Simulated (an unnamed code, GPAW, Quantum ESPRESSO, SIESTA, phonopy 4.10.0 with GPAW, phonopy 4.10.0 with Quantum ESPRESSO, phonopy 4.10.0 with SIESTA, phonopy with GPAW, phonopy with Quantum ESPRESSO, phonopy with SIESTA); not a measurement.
# BeInH3 (Pm-3m): frozen phonons in the unit cell

Wanted: relaxed cell and Γ modes of BeInH3 (Pm-3m), from more than one program.

Method: DFT PBE, scalar-relativistic, plane waves, JTH PAW pseudopotentials (first level), in Quantum ESPRESSO 7.5.

Report form: the programs' logs are mostly left out.

The structure was built from a prototype and need not be the compound's stable phase.

**1. Starting point**

The structure is cubic, space group Pm-3m (No. 221). The conventional cell has a = 3.528 Å, b = 3.528 Å, c = 3.528 Å, α = 90.00°, β = 90.00°, γ = 90.00°. Nearest to In lie 12 H at 2.49 Å. Nearest to Be lie 6 H at 1.76 Å. Nearest to H lie 2 Be at 1.76 Å. Farther neighbours are not listed.

**2. A first look**

A cheap run with smearing and empty bands tells whether the crystal has a gap, which sets the smearing width and the k meshes later on.

This step: DFT PBE, scalar-relativistic, plane waves, PAW; PAW set soft_1 (unnamed code).

input.yaml

```yaml
crystal:
  lattice:
    - [3.528, 0.0, 0.0]
    - [0.0, 3.528, 0.0]
    - [0.0, 0.0, 3.528]
  atoms:
    - { symbol: In, position: [0.0, 0.0, 0.0] }
    - { symbol: Be, position: [0.5, 0.5, 0.5] }
    - { symbol: H, position: [0.5, 0.5, 0.0] }
    - { symbol: H, position: [0.5, 0.0, 0.5] }
    - { symbol: H, position: [0.0, 0.5, 0.5] }
kpoints:
  mp_grid: { grid: [6, 6, 6] }
hamiltonian:
  xc: pbe
  pseudopotentials: { kind: paw, paw: { folder: soft_1 } }
scf:
  occupations: { method: gaussian, width: 0.1 }
output:
  forces: true
  stress: true
  eigenvalues: true
```

Command:

```bash
> dft run input.yaml --threads 4 --pin off --max-ram 9216MiB --backend cpu --events-out ev --progress --plain --runs-dir out
```

It took 0.4 s on 4 threads of Arm Neoverse V2, shared host; peak memory 0.29 GiB; 1.1 s of CPU time.

Numbers from this step:

```
pressure          : 5.451 GPa
volume per atom   : 8.782 Å³
gap on the k-mesh : 0 eV
```

No gap opens on this mesh, so smearing is kept; the start stands at 5.5 GPa.

**3. The level's own cell, Quantum ESPRESSO PBE**

A level has its own equilibrium cell, which is sought here; levels that aren't relaxed below take the first one's cell. Plane waves with JTH PAW potentials: the basis doesn't move with the atoms and converges with the cutoff.

This step: DFT PBE, scalar-relativistic, plane waves, JTH PAW pseudopotentials (Quantum ESPRESSO 7.5).

relax.py

```python
import os
import numpy as np
from ase.io import read, write
from ase.calculators.espresso import Espresso, EspressoProfile
from ase.constraints import FixSymmetry
from ase.optimize import BFGS
from ase.filters import FrechetCellFilter

def calculator(label):
    return Espresso(profile=EspressoProfile(command='mpirun -n 4 pw.x -nk 4', pseudo_dir=os.path.abspath('pseudo')), directory=label,
                    pseudopotentials={'In': 'In.upf', 'Be': 'Be.upf', 'H': 'H.upf'}, kpts=(10, 10, 10),
                    input_data=dict(ecutwfc=68.0, ecutrho=340.0, occupations='smearing', smearing='fd', degauss=0.00735, conv_thr=1e-10,
                                    mixing_beta=0.7, electron_maxstep=200, tprnfor=True, tstress=True, disk_io='none'))

atoms = read('POSCAR')
atoms.set_constraint(FixSymmetry(atoms, symprec=1e-3))
atoms.calc = calculator('relax')
opt = BFGS(FrechetCellFilter(atoms), trajectory='relax.traj')
if not opt.run(fmax=0.002, steps=80):
    raise RuntimeError('relaxation not converged')
print('cell', atoms.cell.cellpar().round(4), 'volume per atom', round(atoms.get_volume() / len(atoms), 4))
```

POSCAR

```
In Be H 
 1.0000000000000000
     3.5280000000000000    0.0000000000000000    0.0000000000000000
     0.0000000000000000    3.5280000000000000    0.0000000000000000
     0.0000000000000000    0.0000000000000000    3.5280000000000000
 In  Be  H  
   1   1   3
Direct
  0.0000000000000000  0.0000000000000000  0.0000000000000000
  0.5000000000000000  0.5000000000000000  0.5000000000000000
  0.5000000000000000  0.5000000000000000  0.0000000000000000
  0.5000000000000000  0.0000000000000000  0.5000000000000000
  0.0000000000000000  0.5000000000000000  0.5000000000000000
```

Command:

```bash
> python relax.py
```

Step by step:

| step | energy less that of the first step (eV) | volume (Å³) |
| --- | --- | --- |
| 1 | 0.0000 | 43.91 |
| 2 | -0.0030 | 44.01 |
| 3 | -0.0520 | 47.23 |
| 4 | -0.0524 | 47.49 |

```csv
"conventional cell, symmetrised",before,after,change
a (Å),3.528,3.621,+2.6 %
b (Å),3.528,3.621,+2.6 %
c (Å),3.528,3.621,+2.6 %
volume (Å³/atom),8.78,9.50,+8.1 %
```

Final coordinates:

```
CELL_PARAMETERS angstrom
3.62124 0.00000 0.00000
0.00000 3.62124 0.00000
0.00000 0.00000 3.62124
ATOMIC_POSITIONS crystal
In 0.00000 0.00000 0.00000
Be 0.50000 0.50000 0.50000
H 0.50000 0.50000 0.00000
H 0.50000 0.00000 0.50000
H 0.00000 0.50000 0.50000
```

Worked out from the results:

| Item | Value |
| --- | --- |
| volume per atom | 9.497 Å³ |

The cutoff is raised for this step, since the stress converges more slowly than the forces and a low one would shrink the cell.

**4. Forces on displaced atoms, Quantum ESPRESSO PBE (own cell)**

At the zone centre all cells move alike, so single atoms of the unit cell are moved, by 0.03 Å along the few directions that symmetry leaves unlike.

forces.py

```python
import os
import numpy as np
from ase.io import read, write
from ase.calculators.espresso import Espresso, EspressoProfile
from glob import glob

def calculator(label):
    return Espresso(profile=EspressoProfile(command='mpirun -n 4 pw.x -nk 4', pseudo_dir=os.path.abspath('pseudo')), directory=label,
                    pseudopotentials={'In': 'In.upf', 'Be': 'Be.upf', 'H': 'H.upf'}, kpts=(10, 10, 10),
                    input_data=dict(ecutwfc=50.0, ecutrho=250.0, occupations='smearing', smearing='fd', degauss=0.00735, conv_thr=1e-10,
                                    mixing_beta=0.7, electron_maxstep=200, tprnfor=True, tstress=False, disk_io='none'))

forces = []
for name in sorted(glob('POSCAR-*')):
    atoms = read(name, format='vasp')
    atoms.calc = calculator(name.replace('POSCAR', 'disp'))
    forces.append(atoms.get_forces())
    print(name, 'energy', round(atoms.get_potential_energy(), 6), 'eV  largest force', round(float(abs(forces[-1]).max()), 5), 'eV/A', flush=True)
np.save('forces.npy', np.array(forces))
```

POSCAR

```
In Be H 
 1.0000000000000000
     3.6212382999999981    0.0000000000000000    0.0000000000000000
     0.0000000000000000    3.6212382999999981    0.0000000000000000
     0.0000000000000000    0.0000000000000000    3.6212382999999981
 In  Be  H  
   1   1   3
Direct
  0.0000000000000000  0.0000000000000000  0.0000000000000000
  0.4999999999999999  0.4999999999999999  0.4999999999999999
  0.4999999999999999  0.4999999999999999  0.0000000000000000
  0.4999999999999999  0.0000000000000000  0.4999999999999999
  0.0000000000000000  0.4999999999999999  0.4999999999999999
```

displace.py

```python
import phonopy
from phonopy.interface.calculator import read_crystal_structure, write_supercells_with_displacements

cell, info = read_crystal_structure('POSCAR', interface_mode='vasp')
ph = phonopy.Phonopy(cell, supercell_matrix=[1, 1, 1], primitive_matrix='P')
ph.generate_displacements(distance=0.03)
write_supercells_with_displacements('vasp', ph.supercell, ph.supercells_with_displacements)
ph.save('phonopy_disp.yaml')
print(len(ph.supercells_with_displacements), 'displaced supercells of', len(ph.supercell), 'atoms')
```

Command:

```bash
> python displace.py
> python forces.py
```

The largest force components lie between 0.038 and 0.086 eV/Å. The forces are taken at 50 Ry, well under the cutoff of the relaxation, so they carry a larger basis error.

**5. Force constants by phonopy, Quantum ESPRESSO PBE (own cell)**

Forces over shifts give the constants, symmetry fills in the rest, and the drift of the forces is removed so that the acoustic modes vanish at Γ.

phonons.py

```python
import numpy as np
import phonopy

ph = phonopy.load('phonopy_disp.yaml', produce_fc=False, is_nac=False)
f = np.load('forces.npy')
ph.forces = f - f.mean(axis=1, keepdims=True)
ph.produce_force_constants()
ph.symmetrize_force_constants()
ph.run_qpoints([[0, 0, 0]])
print('THz', np.round(ph.qpoints.frequencies[0], 3))
ph.set_irreps([0, 0, 0], degeneracy_tolerance=0.05)
ph.show_irreps()
```

Command:

```bash
> python phonons.py
```

Numbers from this step:

```yaml
highest_optical_zone_centre_mode_no_lo_to_term: 833.7 cm⁻¹
lowest_optical_zone_centre_mode: -695.9 cm⁻¹
```

No LO-TO term; unit eigenvectors of the mass-weighted matrix. Modes at Γ, with each element's share of the kinetic energy (negative means imaginary):

```csv
mode,frequency (cm⁻¹),symmetry,In %,Be %,H %
1,-695.9,T1u,0,23,77
2,-695.9,T1u,0,23,77
3,-695.9,T1u,0,23,77
4,0.0,T1u,91,7,2
5,0.0,T1u,91,7,2
6,0.0,T1u,91,7,2
7,174.6,T1u,9,67,24
8,174.6,T1u,9,66,24
9,174.6,T1u,9,67,24
10,760.2,T2u,0,0,100
11,760.2,T2u,0,0,100
12,760.2,T2u,0,0,100
13,833.7,T1u,0,3,97
14,833.7,T1u,0,3,97
15,833.7,T1u,0,3,97
```

Displacements in mode 2 (-695.9 cm⁻¹), the largest set to 1:
```
In1  0.00  0.00  0.00
Be2  0.00 -0.03 -0.21
H3   0.00  0.06  1.00
H4   0.00  0.15  0.42
H5   0.00  0.06  0.42
```

Displacements in mode 13 (833.7 cm⁻¹), the largest set to 1:
```
In1  0.00  0.00  0.00
Be2  0.00  0.06  0.10
H3   0.00 -0.61  1.00
H4   0.00  0.64 -0.96
H5   0.00 -0.61 -0.96
```

The lowest optical mode at Γ is imaginary, 696i cm⁻¹.

**6. The level's own cell, GPAW PBE**

A level has its own equilibrium cell, which is sought here; levels that aren't relaxed below take the first one's cell. Plane waves don't move with the atoms and converge with the cutoff; the PAW setups add fixed atomic parts.

This step: DFT PBE, scalar-relativistic, plane waves, GPAW PAW setups (GPAW 26.7.0).

relax.py

```python
import os
import numpy as np
from ase.io import read, write
from gpaw import GPAW, PW, FermiDirac
from ase.constraints import FixSymmetry
from ase.optimize import BFGS
from ase.filters import FrechetCellFilter

def calculator(label):
    return GPAW(mode=PW(850), xc='PBE', kpts={'size': (10, 10, 10), 'gamma': True}, occupations=FermiDirac(0.1),
                convergence={'forces': 1e-4, 'density': 1e-7}, maxiter=200, txt=label + '.txt')

atoms = read('POSCAR')
atoms.set_constraint(FixSymmetry(atoms, symprec=1e-3))
atoms.calc = calculator('relax')
opt = BFGS(FrechetCellFilter(atoms), trajectory='relax.traj')
if not opt.run(fmax=0.002, steps=80):
    raise RuntimeError('relaxation not converged')
print('cell', atoms.cell.cellpar().round(4), 'volume per atom', round(atoms.get_volume() / len(atoms), 4))
```

POSCAR is that of step 4.

Command:

```bash
> mpirun -n 4 gpaw python relax.py
```

Little changed from the start: no atom moved by 0.005 Å and no cell edge by 0.1 %.

Its volume is that of the first level within 0.05 %. The cutoff is raised for this step, since the stress converges more slowly than the forces and a low one would shrink the cell.

**7. Displaced cells, GPAW PBE (own cell)**

forces.py

```python
import os
import numpy as np
from ase.io import read, write
from gpaw import GPAW, PW, FermiDirac
from glob import glob
from ase.parallel import parprint, world

def calculator(label):
    return GPAW(mode=PW(650), xc='PBE', kpts={'size': (10, 10, 10), 'gamma': True}, occupations=FermiDirac(0.1),
                convergence={'forces': 1e-4, 'density': 1e-7}, maxiter=200, txt=label + '.txt')

forces = []
for name in sorted(glob('POSCAR-*')):
    atoms = read(name, format='vasp')
    atoms.calc = calculator(name.replace('POSCAR', 'disp'))
    forces.append(atoms.get_forces())
    parprint(name, 'energy', round(atoms.get_potential_energy(), 6), 'eV  largest force', round(float(abs(forces[-1]).max()), 5), 'eV/A', flush=True)
if world.rank == 0:
    np.save('forces.npy', np.array(forces))
```

POSCAR is that of step 6.

displace.py is that of step 4.

Command:

```bash
> python displace.py
> mpirun -n 4 gpaw python forces.py
```

Numbers from this step:

- net force left over, by displaced cell: 2.00e-5, 0, 0 eV/Å

The largest force components lie between 0.036 and 0.083 eV/Å. The forces are taken at 650 eV, well under the cutoff of the relaxation, so they carry a larger basis error.

**8. From forces to phonons, GPAW PBE (own cell)**

phonons.py is that of step 5.

Command:

```bash
> python phonons.py
```

Worked out from the results:

```yaml
highest_optical_zone_centre_mode_no_lo_to_term: 835.5 cm⁻¹
lowest_optical_zone_centre_mode: -682.8 cm⁻¹
```

No LO-TO term; unit eigenvectors of the mass-weighted matrix. Modes at Γ, with each element's share of the kinetic energy (negative means imaginary):

```
mode  frequency (cm⁻¹)  symmetry  In %  Be %  H %
   1            -682.8       T1u     0    22   78
   2            -682.8       T1u     0    22   78
   3            -682.8       T1u     0    22   78
   4               0.0       T1u    91     7    2
   5               0.0       T1u    91     7    2
   6               0.0       T1u    91     7    2
   7             172.1       T1u     9    67   23
   8             172.1       T1u     9    67   23
   9             172.1       T1u     9    67   23
  10             752.3       T2u     0     0  100
  11             752.3       T2u     0     0  100
  12             752.3       T2u     0     0  100
  13             835.5       T1u     0     4   96
  14             835.5       T1u     0     4   96
  15             835.5       T1u     0     4   96
```

The highest optical mode goes from 833.7 cm⁻¹ in the first level to 835.5 cm⁻¹ in its own cell, of the same volume.

**9. Side by side: Quantum ESPRESSO PBE JTH PAW 50 (own cell) and GPAW PBE 650 (own cell)**

Both runs label their modes, so like is set beside like.

Numbers from this step:

- root-mean-square difference: 7.77 cm⁻¹
- largest difference: 13.03 cm⁻¹

Optical modes, paired by symmetry label. Frequencies side by side, by row:

| q (reciprocal lattice) | mode | Quantum ESPRESSO PBE JTH PAW 50 (own cell) (cm⁻¹) | GPAW PBE 650 (own cell) (cm⁻¹) |
| --- | --- | --- | --- |
| 0 0 0 | 1 | -695.9 | -682.8 |
| 0 0 0 | 2 | -695.9 | -682.8 |
| 0 0 0 | 3 | -695.9 | -682.8 |
| 0 0 0 | 7 | 174.6 | 172.1 |
| 0 0 0 | 8 | 174.6 | 172.1 |
| 0 0 0 | 9 | 174.6 | 172.1 |
| 0 0 0 | 10 | 760.2 | 752.3 |
| 0 0 0 | 11 | 760.2 | 752.3 |
| 0 0 0 | 12 | 760.2 | 752.3 |
| 0 0 0 | 13 | 833.7 | 835.5 |
| 0 0 0 | 14 | 833.7 | 835.5 |
| 0 0 0 | 15 | 833.7 | 835.5 |

The largest difference on the solved modes is 13.0 cm⁻¹, 1.6 % of the first level's highest frequency, on a mode that goes from 696i to 683i cm⁻¹.

**10. Displaced cells, SIESTA PBE TZP**

Strictly confined atomic orbitals (TZP) keep the basis small; forces then carry an error of the basis and a ripple from the real-space grid.

This step: DFT PBE, numerical atomic orbitals (TZP), PseudoDojo norm-conserving pseudopotentials converted to PSML (SIESTA 5.4.2).

forces.py

```python
import os
import numpy as np
from ase.io import read, write
from ase.units import Rydberg
from ase.calculators.siesta import Siesta
from ase.calculators.siesta.parameters import Species
from glob import glob

def calculator(label):
    return Siesta(label='siesta', directory=label, command='mpirun -n 4 siesta < PREFIX.fdf > PREFIX.out', xc='PBE', basis_set='TZP',
                  energy_shift=0.002 * Rydberg, mesh_cutoff=800 * Rydberg, spin='non-polarized', pseudo_path=os.path.abspath('pseudo'), symlink_pseudos=True,
                  species=[Species(symbol=e, basis_set='TZP', pseudopotential=e + '.psml') for e in ['In', 'Be', 'H']],
                  fdf_arguments={'kgrid.MonkhorstPack': ['10 0 0 0.0', '0 10 0 0.0', '0 0 10 0.0'], 'SCF.DM.Tolerance': 1e-6, 'MaxSCFIterations': 200, 'SCF.MustConverge': True,
                                 'ElectronicTemperature': '0.1 eV', 'SCF.Mixer.Weight': 0.2, 'SCF.Mixer.History': 8, 'Diag.ParallelOverK': True, 'PAO.Polarization.NonPerturbative': True,
                                 'Grid.CellSampling': ['0.5 0.5 0.0', '0.5 0.0 0.5', '0.0 0.5 0.5']})

forces = []
for name in sorted(glob('POSCAR-*')):
    atoms = read(name, format='vasp')
    atoms.calc = calculator(name.replace('POSCAR', 'disp'))
    forces.append(atoms.get_forces())
    print(name, 'energy', round(atoms.get_potential_energy(), 6), 'eV  largest force', round(float(abs(forces[-1]).max()), 5), 'eV/A', flush=True)
np.save('forces.npy', np.array(forces))
```

POSCAR is that of step 7.

displace.py is that of step 7.

Command:

```bash
> python displace.py
> python forces.py
```

Worked out from the results:

```
net force left over, by displaced cell : 3.00e-5, 1.80e-4, 1.20e-4 eV/Å
```

The largest force components lie between 0.084 and 0.21 eV/Å.

**11. Force constants by phonopy, SIESTA PBE TZP**

phonons.py is that of step 8.

Command:

```bash
> python phonons.py
```

Numbers from this step:

| Property | Result |
| --- | --- |
| highest optical zone-centre mode (no LO-TO term) | 799.8 cm⁻¹ |
| lowest optical zone-centre mode | -817.0 cm⁻¹ |

No LO-TO term; unit eigenvectors of the mass-weighted matrix. Modes at Γ, with each element's share of the kinetic energy (negative means imaginary):

```csv
mode,frequency (cm⁻¹),symmetry,In %,Be %,H %
1,-817.0,T1u,0,29,71
2,-817.0,T1u,0,29,71
3,-817.0,T1u,0,29,71
4,-266.2,T1u,9,61,30
5,-266.2,T1u,9,61,30
6,-266.2,T1u,9,61,30
7,0.0,T1u,91,7,2
8,0.0,T1u,91,7,2
9,0.0,T1u,91,7,2
10,793.0,T2u,0,0,100
11,793.0,T2u,0,0,100
12,793.0,T2u,0,0,100
13,799.8,T1u,0,3,97
14,799.8,T1u,0,3,97
15,799.8,T1u,0,3,97
```

Displacements in mode 3 (-817.0 cm⁻¹), the largest set to 1:
```
In1  0.00  0.00  0.00
Be2  0.00  0.04 -0.23
H3   0.00 -0.05  1.00
H4   0.00 -0.18  0.29
H5   0.00 -0.05  0.29
```

Displacements in mode 10 (793.0 cm⁻¹), the largest set to 1:
```
In1  0.00  0.00  0.00
Be2  0.00  0.00  0.00
H3   0.01 -0.41  0.00
H4  -0.01  0.00  1.00
H5   0.00  0.41 -1.00
```

The highest optical mode goes from 834 cm⁻¹ in the first level to 800 cm⁻¹ in the same cell.

**12. The two compared: Quantum ESPRESSO PBE JTH PAW 50 (own cell) and SIESTA PBE TZP**

Numbers from this step:

| Quantity | Value |
| --- | --- |
| root-mean-square difference | 229.8 cm⁻¹ |
| largest difference | 440.8 cm⁻¹ |

Optical modes, paired by symmetry label. Frequencies side by side, by row:

```csv
q (reciprocal lattice),mode,Quantum ESPRESSO PBE JTH PAW 50 (own cell) (cm⁻¹),SIESTA PBE TZP (cm⁻¹)
0 0 0,1,-695.9,-817
0 0 0,2,-695.9,-817
0 0 0,3,-695.9,-817
0 0 0,7,174.6,-266.2
0 0 0,8,174.6,-266.2
0 0 0,9,174.6,-266.2
0 0 0,10,760.2,793
0 0 0,11,760.2,793
0 0 0,12,760.2,793
0 0 0,13,833.7,799.8
0 0 0,14,833.7,799.8
0 0 0,15,833.7,799.8
```

The largest difference on the solved modes is 440.8 cm⁻¹, 53 % of the first level's highest frequency, on a mode that goes from 175 to 266i cm⁻¹.

**13. The ladder**

Results are set side by side.

Optical modes at the zone centre, no LO-TO term. Levels:

```csv
level,volume (Å³/atom),highest (cm⁻¹),median (cm⁻¹),lowest optical (cm⁻¹),imaginary modes
Quantum ESPRESSO PBE JTH PAW 50 (own cell),9.497,833.7,467.4,-695.9,3
GPAW PBE 650 (own cell),9.497,835.5,462.2,-682.8,3
SIESTA PBE TZP,9.497,799.8,263.4,-817,6
```

The highest mode spans 799.8 to 835.5 cm⁻¹ over the rows.

**14. Summary of results**

```
space group after relaxation                                                : Pm-3m
highest and lowest optical mode, Quantum ESPRESSO PBE JTH PAW 50 (own cell) : 834 and -696 cm⁻¹
highest and lowest optical mode, GPAW PBE 650 (own cell)                    : 836 and -683 cm⁻¹
highest and lowest optical mode, SIESTA PBE TZP                             : 800 and -817 cm⁻¹
highest optical zone-centre mode (no LO-TO term) (first level)              : 833.7 cm⁻¹
```

In words: With Quantum ESPRESSO PBE the optical modes of BeInH3 at the zone centre run from 696i to 834 cm⁻¹, so the structure is a saddle point at this level. In the first level's cell, SIESTA PBE TZP misses Quantum ESPRESSO PBE JTH PAW 50 by 28 % of its highest frequency (root mean square). Each in its own relaxed cell, GPAW PBE 650 misses Quantum ESPRESSO PBE JTH PAW 50 by 0.93 % of its highest frequency (root mean square). GPAW PBE 650 (own cell) and SIESTA PBE TZP stand 28 % apart by the same measure. Imaginary modes count as negative numbers here; near zero a small change of the force constants moves a frequency far, so these shares overstate differences in soft modes and another measure could rank the levels otherwise. Every level has imaginary modes at the zone centre, so this structure is a saddle point. These are harmonic frequencies at zero temperature: anharmonic shifts and linewidths and thermal expansion are left out. In a metal the frequencies hang on the k mesh and the smearing, most of all near Kohn anomalies. The structure is a hypothetical one, built on a prototype. The electrons are smeared by 0.1 eV in the forces, which acts like an electron temperature; in a metal or semimetal, modes can move by several per cent with it and with the k mesh.

[Host names and launcher messages were left out of these logs when they were recorded.]

[Logs are printed without paths, hosts, clocks, repeated set-up lines and the standing remarks that a program may print on its own settings, such as how far it seeks lower states.]

[Hosts, paths, dates, database ids (printed as entryN), source tags and the programs' standing remarks are cut or masked in the printed files.]
